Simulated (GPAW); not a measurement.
# Calculated records

Some values are withheld and marked by numbers in brackets.

**1T-PbI2 monolayer in an electric field**

The cell holds 3 atoms: 2 I and 1 Pb. Its edges and angles: a = 4.666 Å, b = 4.666 Å, c = 17.719 Å, α = 90.0°, β = 90.0°, γ = 120.0°. Vacuum lies along c.

```xyz
3
Lattice="4.6664 0.0000 0.0000 -2.3332 4.0412 0.0000 0.0000 0.0000 17.7188" Properties=species:S:1:pos:R:3
I     2.3332    1.3471    7.0000
Pb    0.0000    0.0000    8.8594
I     0.0000    2.6941   10.7188
```

```
method                                                                           : GPAW, PAW setups; slab in vacuum (and 2 further levels or steps)
program                                                                          : GPAW 26.7.0
settings of one run                                                              : mode pw, cutoff 400 eV, PBE, k mesh (9, 9), fermi-dirac smearing, smearing width 0.05 eV, nbands 200, dipole on, probe 4.8 Å, vac 7 Å
cost                                                                             : 10 runs, 30 min in all on 1 thread of Arm Neoverse V1, shared host (the runs of this entry)
notes                                                                            : The layer’s cell and atoms come from the relaxation; spin-orbit coupling and temperature are left out.
work function, both faces (Fermi level placed in the gap by the smearing)        : 4.92 eV
ionisation energy from the upper face (highest filled level on the mesh)         : 6.46 eV
electron affinity from the upper face (lowest empty Kohn-Sham level on the mesh) : 3.96 eV
dipole along the normal                                                          : -1.9e-4 e Å
induced dipole per field                                                         : [1]
out-of-plane polarisability per area, α/(ε0 A)                                   : 5.57 Å
```

Q: Give the missing entries.

[1] induced dipole per field (1T-PbI2 monolayer): 0.581 e Å per V/Å. The field induces 0.581 e Å per V/Å, a polarisable thickness α/(ε0 A) of 5.57 Å beside 3.72 Å between the outermost nuclei. A perfect conductor would give the distance between its two image planes; a dielectric of thickness t gives t(1 - 1/ε).

[Logs are printed without paths, hosts, clocks, repeated set-up lines and the standing remarks that a program may print on its own settings, such as how far it seeks lower states.]

[Hosts, paths, dates, database ids (printed as entryN), source tags and the programs' standing remarks are cut or masked in the printed files.]
